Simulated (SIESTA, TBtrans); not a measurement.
**Transport through 13 atomic layers of GaP(001), P-terminated, between Fe(100) leads (relaxed at zero bias, lead layers held)**

Which level of theory is enough for the transmission of 13 atomic layers of GaP(001), P-terminated, between Fe(100) leads (relaxed at zero bias, lead layers held)? The current runs along the third cell vector; the first and last atoms are layers of the leads.

Program: SIESTA 5.4.2 and TBtrans 5.4.2. Level of theory: PBE, numerical atomic orbitals (DZP), PseudoDojo norm-conserving files converted to PSML; other levels are named step by step, in the first sound run; inputs show where later runs differ. Results are calculated unless marked as measured.

**1. The structure**

The cell holds 47 atoms: 34 Fe, 7 P and 6 Ga. Its edges and angles: a = 4.002 Å, b = 4.002 Å, c = 41.661 Å, α = 90.0°, β = 90.0°, γ = 90.0°. Regions: left electrode layer, 12 atoms (12 Fe); scattering region, 23 atoms (10 Fe, 7 P and 6 Ga); right electrode layer, 12 atoms (12 Fe). The structure's axis is c.

**2. Relaxing the channel**

Contact distances set the coupling to the leads, so they are relaxed before any transport step; the lead layers are held so that they stay copies of the electrode cell.

RELAX.fdf

```
SystemLabel RELAX
NumberOfAtoms 47
NumberOfSpecies 3
%block ChemicalSpeciesLabel
  1 26 Fe
  2 15 P
  3 31 Ga
%endblock ChemicalSpeciesLabel
LatticeConstant 1.0 Ang
%block LatticeVectors
  4.002224 0.000000 0.000000
  0.000000 4.002224 0.000000
  0.000000 0.000000 41.660825
%endblock LatticeVectors
AtomicCoordinatesFormat Ang
%block AtomicCoordinatesAndAtomicSpecies
  0.000000 0.000000 0.707500 1
  2.001112 2.001112 0.707500 1
  2.001112 0.000000 2.122500 1
  0.000000 2.001112 2.122500 1
  0.000000 0.000000 3.537500 1
  2.001112 2.001112 3.537500 1
  2.001112 0.000000 4.952500 1
  0.000000 2.001112 4.952500 1
  0.000000 0.000000 6.367500 1
  2.001112 2.001112 6.367500 1
  2.001112 0.000000 7.782500 1
  0.000000 2.001112 7.782500 1
  0.000000 0.000000 9.197500 1
  2.001112 2.001112 9.197500 1
  2.001112 0.000000 10.612500 1
  0.000000 2.001112 10.612500 1
  0.000000 0.000000 12.060412 2
  2.001112 0.000000 13.404162 3
  2.001112 2.001112 14.747912 2
  0.000000 2.001112 16.091662 3
  0.000000 0.000000 17.435412 2
  2.001112 0.000000 18.779162 3
  2.001112 2.001112 20.122912 2
  0.000000 2.001112 21.466662 3
  0.000000 0.000000 22.810412 2
  2.001112 0.000000 24.154162 3
  2.001112 2.001112 25.497912 2
  0.000000 2.001112 26.841662 3
  0.000000 0.000000 28.185412 2
  2.001112 0.000000 29.633325 1
  0.000000 2.001112 29.633325 1
  0.000000 0.000000 31.048325 1
  2.001112 2.001112 31.048325 1
  2.001112 0.000000 32.463325 1
  0.000000 2.001112 32.463325 1
  0.000000 0.000000 33.878325 1
  2.001112 2.001112 33.878325 1
  2.001112 0.000000 35.293325 1
  0.000000 2.001112 35.293325 1
  0.000000 0.000000 36.708325 1
  2.001112 2.001112 36.708325 1
  2.001112 0.000000 38.123325 1
  0.000000 2.001112 38.123325 1
  0.000000 0.000000 39.538325 1
  2.001112 2.001112 39.538325 1
  2.001112 0.000000 40.953325 1
  0.000000 2.001112 40.953325 1
%endblock AtomicCoordinatesAndAtomicSpecies
%block DM.InitSpin
  1 2.50
  2 2.50
  3 2.50
  4 2.50
  5 2.50
  6 2.50
  7 2.50
  8 2.50
  9 2.50
  10 2.50
  11 2.50
  12 2.50
  13 2.50
  14 2.50
  15 2.50
  16 2.50
  30 2.50
  31 2.50
  32 2.50
  33 2.50
  34 2.50
  35 2.50
  36 2.50
  37 2.50
  38 2.50
  39 2.50
  40 2.50
  41 2.50
  42 2.50
  43 2.50
  44 2.50
  45 2.50
  46 2.50
  47 2.50
%endblock DM.InitSpin
XC.Functional GGA
XC.Authors PBE
PAO.BasisSize DZP
PAO.EnergyShift 0.01 Ry
PAO.SplitNorm 0.15
Mesh.Cutoff 200 Ry
ElectronicTemperature 1200 K
Spin polarized
MaxSCFIterations 100
SCF.MustConverge false
SCF.DM.Tolerance 0.001
SCF.H.Tolerance 0.01 eV
SCF.Mixer.Method Pulay
SCF.Mixer.Weight 0.1
SCF.Mixer.History 8
WriteMullikenPop 1
%block kgrid.MonkhorstPack
  3 0 0 0.0
  0 3 0 0.0
  0 0 1 0.0
%endblock kgrid.MonkhorstPack
MD.TypeOfRun Broyden
MD.Steps 14
MD.MaxForceTol 0.1 eV/Ang
MD.MaxDispl 0.15 Ang
Geometry.Must.Converge false
WriteForces true
WriteMDXmol true
%block Geometry.Constraints
  atom [1 -- 12]
  atom [36 -- 47]
%endblock Geometry.Constraints
```

The run is started by

```console
$ OMP_NUM_THREADS=1 mpirun -n 8 siesta RELAX.fdf > relax.out
```

The log of the run:

```text
[set-up: chosen lines alone; mixer, timer, moment and ruler lines and repeats of a warning are left out throughout]
                           *  WELCOME TO SIESTA  *
reinit: Reading from file RELAX.fdf
reinit: System Label: RELAX
Semicore shell(s) with  8 electrons included in the valence for Fe
Semicore shell(s) with 10 electrons included in the valence for Ga
%block PAO.Basis                 # Define Basis set
# WARNING: This information might be incomplete!
Fe                    5                    # Species label, number of l-shells
 n=3   0   1                         # n, l, Nzeta
   2.379
   1.000
 n=4   0   2                         # n, l, Nzeta
   6.575      4.796
   1.000      1.000
 n=3   1   1                         # n, l, Nzeta
   2.635
   1.000
 n=4   1   1                         # n, l, Nzeta
   6.575
   1.000
 n=3   2   2                         # n, l, Nzeta
   4.098      2.575
   1.000      1.000
P                     2                    # Species label, number of l-shells
 n=3   0   2                         # n, l, Nzeta
   4.859      3.414
   1.000      1.000
 n=3   1   2 P   1                   # n, l, Nzeta, Polarization, NzetaPol
   6.081      4.321
   1.000      1.000
Ga                    4                    # Species label, number of l-shells
 n=4   0   2                         # n, l, Nzeta
   5.761      4.135
   1.000      1.000
 n=4   1   2                         # n, l, Nzeta
   7.969      5.866
   1.000      1.000
 n=3   2   1                         # n, l, Nzeta
   3.094
   1.000
 n=4   2   1                         # n, l, Nzeta
   7.969
   1.000
%endblock PAO.Basis
siesta: System type = bulk
initatomlists: Number of atoms, orbitals, and projectors:     47   845   846
redata: Spin configuration                          = collinear
redata: Mesh Cutoff                                 =   200.0000 Ry
redata: Max. number of SCF Iter                     =      100
Total number of electrons:   657.000000
siesta: k-grid: Number of k-points = 5
  [ 1 -- 12 ]
  [ 36 -- 47 ]
                        Begin Broyden opt. move =      0
Attempting to read DM from file... Failed...
InitMesh: MESH = 36 x 36 x 360 = 466560
InitMesh: Mesh cutoff (required, used) =   200.000   206.372 Ry
[...]
iscf     Eharris(eV)        E_KS(eV)     FreeEng(eV)     dDmax    Ef(eV) dHmax(eV)
   scf:    1  -128423.521333  -129333.765832  -129335.311143  0.697178 -2.314294111.555877
   scf:    2   373284.516452    34202.101108    34200.105115  0.946931 -6.114872**********
   scf:    3   -11940.843576  -115006.339396  -115008.272368  1.040535 -3.237070925.469046
   scf:    4  -130432.653380  -129316.908635  -129318.214599  0.761607 -3.153134101.307050
   scf:    5  -129713.569056  -129660.815993  -129662.050357  0.236208 -3.242754 40.544967
   scf:    6  -129113.107496  -129515.368336  -129516.597235  0.144655 -3.257826104.274048
   scf:    7  -129638.036137  -129685.720815  -129686.924850  0.253778 -3.525234 30.737929
   scf:    8  -129664.089856  -129689.999056  -129691.205317  0.133020 -3.609151 34.923039
   scf:    9  -129688.529592  -129705.916415  -129707.139161  0.146024 -3.750526 17.980546
   scf:   10  -129726.778996  -129724.833453  -129726.074890  0.076339 -4.176147  7.829197
   scf:   11  -129715.894238  -129724.848080  -129726.061908  0.111874 -4.173521  9.998746
   scf:   12  -129726.867533  -129726.724342  -129727.949441  0.032722 -4.231707  6.968539
[... 127 or more further cycles, with the geometry moves between them ...]
   scf:   11  -129728.910346  -129729.126809  -129730.193263  0.004133 -4.252801  2.551496
   scf:   12  -129729.236878  -129729.228976  -129730.295913  0.002986 -4.252000  0.213598
   scf:   13  -129729.222322  -129729.227856  -129730.294943  0.000995 -4.251506  0.303106
   scf:   14  -129729.229980  -129729.229778  -129730.296931  0.000477 -4.251648  0.067106
   scf:   15  -129729.229577  -129729.229769  -129730.296986  0.000274 -4.251658  0.032308
   scf:   16  -129729.229750  -129729.229835  -129730.296993  0.000174 -4.251735  0.048310
   scf:   17  -129729.229206  -129729.229670  -129730.296881  0.000181 -4.251728  0.063863
   scf:   18  -129729.229761  -129729.229819  -129730.297040  0.000136 -4.251691  0.023205
   scf:   19  -129729.229766  -129729.229811  -129730.297049  0.000136 -4.251701  0.028358
   scf:   20  -129729.229852  -129729.229839  -129730.297066  0.000135 -4.251726  0.015841
   scf:   21  -129729.229725  -129729.229801  -129730.297055  0.000347 -4.251811  0.041359
   scf:   22  -129729.229817  -129729.229821  -129730.297077  0.000199 -4.251777  0.005356
SCF Convergence by DM+H criterion
max |DM_out - DM_in|         :     0.0001992278
max |H_out - H_in|      (eV) :     0.0053564073
SCF cycle converged after 22 iterations
[...]
siesta: E_KS(eV) =          -129729.2298
[...]
Max    0.089629    constrained
[...]
[... cut ...]
[...]
outcoor: Relaxed atomic coordinates (Ang):
[...]
siesta: Final energy (eV):
siesta:  Band Struct. =  -21308.518768
siesta:       Kinetic =   64051.984360
siesta:       Hartree =  550314.118644
siesta:         Edftu =       0.000000
siesta:       Eso     =       0.000000
siesta:    Ext. field =       0.000000
siesta:         Exch. =  -19155.843584
siesta:         Corr. =   -1114.186633
siesta:     Bulk bias =       0.000000
siesta:   Exch.-corr. =  -20270.030217
siesta:  Ion-electron =-1166834.931315
siesta:       Ion-ion =  443009.628708
siesta:       Ekinion =       0.000000
siesta: D3 dispersion =       0.000000
siesta:         Total = -129729.229821
siesta:         Fermi =      -4.251777
[...]
WARNING: BASIS_ENTHALPY and BASIS_HARRIS_ENTHALPY files are deprecated. They will be removed in future releases.
[...]
Job completed
Job completed
```

Wall time 39 min (8 MPI ranks of Arm Neoverse V2, shared host); peak memory 2.1 GiB.

Step by step:

| step | energy less that of the first step (eV) |
| --- | --- |
| 1 | 0.0000 |
| 2 | -0.1867 |
| 3 | -0.7109 |
| 5 | -0.8583 |
| 6 | -0.8695 |
| 7 | -0.8703 |
| 8 | -0.8893 |
| 10 | -0.8905 |
| 11 | -0.8890 |
| 12 | -0.8936 |

The atoms that moved most (Å):

| atom | dx | dy | dz | length |
| --- | --- | --- | --- | --- |
| P17 | 0.000 | 0.000 | -0.316 | 0.316 |
| P29 | 0.000 | 0.000 | 0.314 | 0.314 |
| Fe31 | 0.000 | 0.000 | -0.088 | 0.088 |
| Fe15 | 0.000 | 0.000 | 0.080 | 0.080 |
| Fe33 | 0.000 | 0.000 | -0.053 | 0.053 |
| Fe30 | 0.000 | 0.000 | -0.045 | 0.045 |
| Fe14 | 0.000 | 0.000 | 0.040 | 0.040 |
| Ga18 | 0.000 | 0.000 | -0.040 | 0.040 |

This step gave:

| Item | Value |
| --- | --- |
| free energy | -129730.2971 eV |
| Fermi energy | -4.252 eV |
| orbitals | 845 |
| largest force component on a free atom | 0.08963 eV/Å |
| geometry steps | 13 |

Mulliken moment by element, in μB:

| element | atoms | mean | spread (r.m.s.) | least | largest |
| --- | --- | --- | --- | --- | --- |
| Fe | 34 | 2.25 | 0.10 | 1.94 | 2.41 |
| P | 7 | -0.04 | 0.05 | -0.11 | 0.00 |
| Ga | 6 | -0.03 | 0.03 | -0.07 | 0.00 |

The atoms farthest from the mean of their element:

| atom | x, y, z (Å) | Mulliken moment (μB) |
| --- | --- | --- |
| Fe31 | 0.00, 2.00, 29.54 | 1.94 |
| Fe15 | 2.00, 0.00, 10.69 | 1.95 |
| Fe13 | 0.00, 0.00, 9.22 | 2.41 |
| Fe14 | 2.00, 2.00, 9.24 | 2.40 |
| Fe32 | 0.00, 0.00, 31.02 | 2.40 |
| Fe33 | 2.00, 2.00, 31.00 | 2.39 |
| Fe34 | 2.00, 0.00, 32.44 | 2.36 |
| Fe12 | 0.00, 2.00, 7.78 | 2.35 |

The path lists 10 of the run's 13 geometries, picked evenly, with step numbers rebuilt afterwards that can be off by one. From the first geometry to the last the energy changes by -0.899 eV.

**3. One principal layer of the lead**

This step: PBE, numerical atomic orbitals (DZP), PseudoDojo norm-conserving files converted to PSML; periodic bulk run (SIESTA 5.4.2).

System of this step: principal layer of the lead. The cell holds 12 atoms: 12 Fe. Its edges and angles: a = 4.002 Å, b = 4.002 Å, c = 8.490 Å, α = 90.0°, β = 90.0°, γ = 90.0°. The structure's axis is c.

The half-infinite leads enter through self-energies, which come from the Hamiltonian of one bulk principal layer. This run also gives the lead's Fermi level, to which the junction is matched.

ELEC.fdf

```
SystemLabel ELEC
NumberOfAtoms 12
NumberOfSpecies 3
%block ChemicalSpeciesLabel
  1 26 Fe
  2 15 P
  3 31 Ga
%endblock ChemicalSpeciesLabel
LatticeConstant 1.0 Ang
%block LatticeVectors
  4.002224 0.000000 0.000000
  0.000000 4.002224 0.000000
  0.000000 0.000000 8.490000
%endblock LatticeVectors
AtomicCoordinatesFormat Ang
%block AtomicCoordinatesAndAtomicSpecies
  0.000000 0.000000 0.707500 1
  2.001112 2.001112 0.707500 1
  2.001112 0.000000 2.122500 1
  0.000000 2.001112 2.122500 1
  0.000000 0.000000 3.537500 1
  2.001112 2.001112 3.537500 1
  2.001112 0.000000 4.952500 1
  0.000000 2.001112 4.952500 1
  0.000000 0.000000 6.367500 1
  2.001112 2.001112 6.367500 1
  2.001112 0.000000 7.782500 1
  0.000000 2.001112 7.782500 1
%endblock AtomicCoordinatesAndAtomicSpecies
%block DM.InitSpin
  1 2.50
  2 2.50
  3 2.50
  4 2.50
  5 2.50
  6 2.50
  7 2.50
  8 2.50
  9 2.50
  10 2.50
  11 2.50
  12 2.50
%endblock DM.InitSpin
XC.Functional GGA
XC.Authors PBE
PAO.BasisSize DZP
PAO.EnergyShift 0.01 Ry
PAO.SplitNorm 0.15
Mesh.Cutoff 300 Ry
ElectronicTemperature 300 K
Spin polarized
MaxSCFIterations 200
SCF.MustConverge true
SCF.DM.Tolerance 0.0001
SCF.H.Tolerance 0.001 eV
SCF.Mixer.Method Pulay
SCF.Mixer.Weight 0.05
SCF.Mixer.History 10
WriteMullikenPop 1
%block kgrid.MonkhorstPack
  6 0 0 0.0
  0 6 0 0.0
  0 0 12 0.0
%endblock kgrid.MonkhorstPack
Diag.ParallelOverK true
TS.HS.Save true
TS.DE.Save true
```

The run is started by

```console
$ OMP_NUM_THREADS=1 mpirun -n 8 siesta ELEC.fdf > periodic.lead.out
```

The log of the run:

```text
[set-up: chosen lines alone; mixer, timer, moment and ruler lines and repeats of a warning are left out throughout]
                           *  WELCOME TO SIESTA  *
reinit: Reading from file ELEC.fdf
reinit: System Label: ELEC
Semicore shell(s) with  8 electrons included in the valence for Fe
Semicore shell(s) with 10 electrons included in the valence for Ga
%block PAO.Basis                 # Define Basis set
# WARNING: This information might be incomplete!
Fe                    5                    # Species label, number of l-shells
 n=3   0   1                         # n, l, Nzeta
   2.379
   1.000
 n=4   0   2                         # n, l, Nzeta
   6.575      4.796
   1.000      1.000
 n=3   1   1                         # n, l, Nzeta
   2.635
   1.000
 n=4   1   1                         # n, l, Nzeta
   6.575
   1.000
 n=3   2   2                         # n, l, Nzeta
   4.098      2.575
   1.000      1.000
P                     2                    # Species label, number of l-shells
 n=3   0   2                         # n, l, Nzeta
   4.859      3.414
   1.000      1.000
 n=3   1   2 P   1                   # n, l, Nzeta, Polarization, NzetaPol
   6.081      4.321
   1.000      1.000
Ga                    4                    # Species label, number of l-shells
 n=4   0   2                         # n, l, Nzeta
   5.761      4.135
   1.000      1.000
 n=4   1   2                         # n, l, Nzeta
   7.969      5.866
   1.000      1.000
 n=3   2   1                         # n, l, Nzeta
   3.094
   1.000
 n=4   2   1                         # n, l, Nzeta
   7.969
   1.000
%endblock PAO.Basis
siesta: System type = bulk
initatomlists: Number of atoms, orbitals, and projectors:     12   228   216
redata: Spin configuration                          = collinear
redata: Mesh Cutoff                                 =   300.0000 Ry
redata: Max. number of SCF Iter                     =      200
Total number of electrons:   192.000000
siesta: k-grid: Number of k-points = 240
Attempting to read DM from file... Failed...
InitMesh: MESH = 48 x 48 x 90 = 207360
InitMesh: Mesh cutoff (required, used) =   300.000   310.579 Ry
[...]
iscf     Eharris(eV)        E_KS(eV)     FreeEng(eV)     dDmax    Ef(eV) dHmax(eV)
   scf:    1   -40762.544081   -40880.024378   -40880.044632  0.476483 -2.216763 11.382260
   scf:    2   -40898.019531   -40889.247232   -40889.270209  0.043754 -2.578233  9.795123
   scf:    3   -40921.510044   -40915.604597   -40915.634112  0.238028 -4.828814  0.719027
   scf:    4   -40915.301884   -40915.642905   -40915.673283  0.023553 -4.565821  0.839085
   scf:    5   -40916.151918   -40915.890375   -40915.919462  0.038022 -4.657958  0.258410
   scf:    6   -40915.930461   -40915.914715   -40915.943966  0.004598 -4.704179  0.086423
   scf:    7   -40915.912724   -40915.917021   -40915.946484  0.008987 -4.748558  0.094943
   scf:    8   -40915.920448   -40915.919675   -40915.948928  0.001899 -4.727437  0.006093
   scf:    9   -40915.919744   -40915.919717   -40915.948949  0.000374 -4.728398  0.003354
   scf:   10   -40915.919711   -40915.919714   -40915.948948  0.000023 -4.728473  0.003535
   scf:   11   -40915.919717   -40915.919715   -40915.948949  0.000012 -4.728468  0.003492
   scf:   12   -40915.919753   -40915.919735   -40915.948951  0.000126 -4.727093  0.000810
mix: Pulay -- inversion failed, > SVD [rank/size] 7 / 9
   scf:   13   -40915.919733   -40915.919734   -40915.948951  0.000009 -4.727110  0.000733
SCF Convergence by DM+H criterion
max |DM_out - DM_in|         :     0.0000090428
max |H_out - H_in|      (eV) :     0.0007326963
SCF cycle converged after 13 iterations
[...]
siesta: E_KS(eV) =           -40915.9197
[...]
Max    0.000000    constrained
[...]
siesta: Final energy (eV):
siesta:  Band Struct. =   -6998.887456
siesta:       Kinetic =   18810.430183
siesta:       Hartree =    9997.167216
siesta:         Edftu =       0.000000
siesta:       Eso     =       0.000000
siesta:    Ext. field =       0.000000
siesta:         Exch. =   -5493.551747
siesta:         Corr. =    -315.207046
siesta:     Bulk bias =       0.000000
siesta:   Exch.-corr. =   -5808.758793
siesta:  Ion-electron =  -39971.668689
siesta:       Ion-ion =  -23943.089651
siesta:       Ekinion =       0.000000
siesta: D3 dispersion =       0.000000
siesta:         Total =  -40915.919734
siesta:         Fermi =      -4.727110
[...]
WARNING: BASIS_ENTHALPY and BASIS_HARRIS_ENTHALPY files are deprecated. They will be removed in future releases.
[...]
Mulliken Atomic Populations:
Atom #   charge [q] valence [e]      Sz [e]  Species
     1     0.000000   16.000000    2.223468  Fe
     2     0.000000   16.000000    2.223468  Fe
     3     0.000000   16.000000    2.223468  Fe
     4    -0.000000   16.000000    2.223468  Fe
     5     0.000000   16.000000    2.223468  Fe
     6    -0.000000   16.000000    2.223468  Fe
     7     0.000000   16.000000    2.223468  Fe
     8    -0.000000   16.000000    2.223468  Fe
     9     0.000000   16.000000    2.223468  Fe
    10    -0.000000   16.000000    2.223468  Fe
    11    -0.000000   16.000000    2.223468  Fe
    12    -0.000000   16.000000    2.223468  Fe
-------------------------------------------
 Total    -0.000000               26.681613
[...]
Job completed
Job completed
```

It took 43 s on 8 MPI ranks; peak memory 1.7 GiB.

This step gave:

| Property | Result |
| --- | --- |
| free energy | -40915.9490 eV |
| Fermi energy | -4.727 eV |
| orbitals | 228 |
| largest coupling past the next principal layer | 0 eV |

Mulliken moment by atom:

| atom | Mulliken moment (μB) |
| --- | --- |
| Fe1 | 2.22 |
| Fe2 | 2.22 |
| Fe3 | 2.22 |
| Fe4 | 2.22 |
| Fe5 | 2.22 |
| Fe6 | 2.22 |
| Fe7 | 2.22 |
| Fe8 | 2.22 |
| Fe9 | 2.22 |
| Fe10 | 2.22 |
| Fe11 | 2.22 |
| Fe12 | 2.22 |

SIESTA lists orbital radii in bohr. The longest on the lead's atoms, 6.58 bohr, is 3.48 Å, so two such orbitals overlap up to 6.96 Å; the nearest atoms of layers two apart are 10.11 Å apart. The projectors of the pseudopotentials let the Hamiltonian reach a little farther than the overlap.

The open system couples each principal layer to its neighbours alone. The stored Hamiltonian has no element past the next layer.

[end of part 1 of 4]

[Logs are printed without paths, hosts, clocks, repeated set-up lines and the standing remarks that a program may print on its own settings, such as how far it seeks lower states.]

[Hosts, paths, dates, database ids (printed as entryN), source tags and the programs' standing remarks are cut or masked in the printed files.]

[The hand estimate by Mott's formula is printed only where it lies within 25 % of the full integral.]
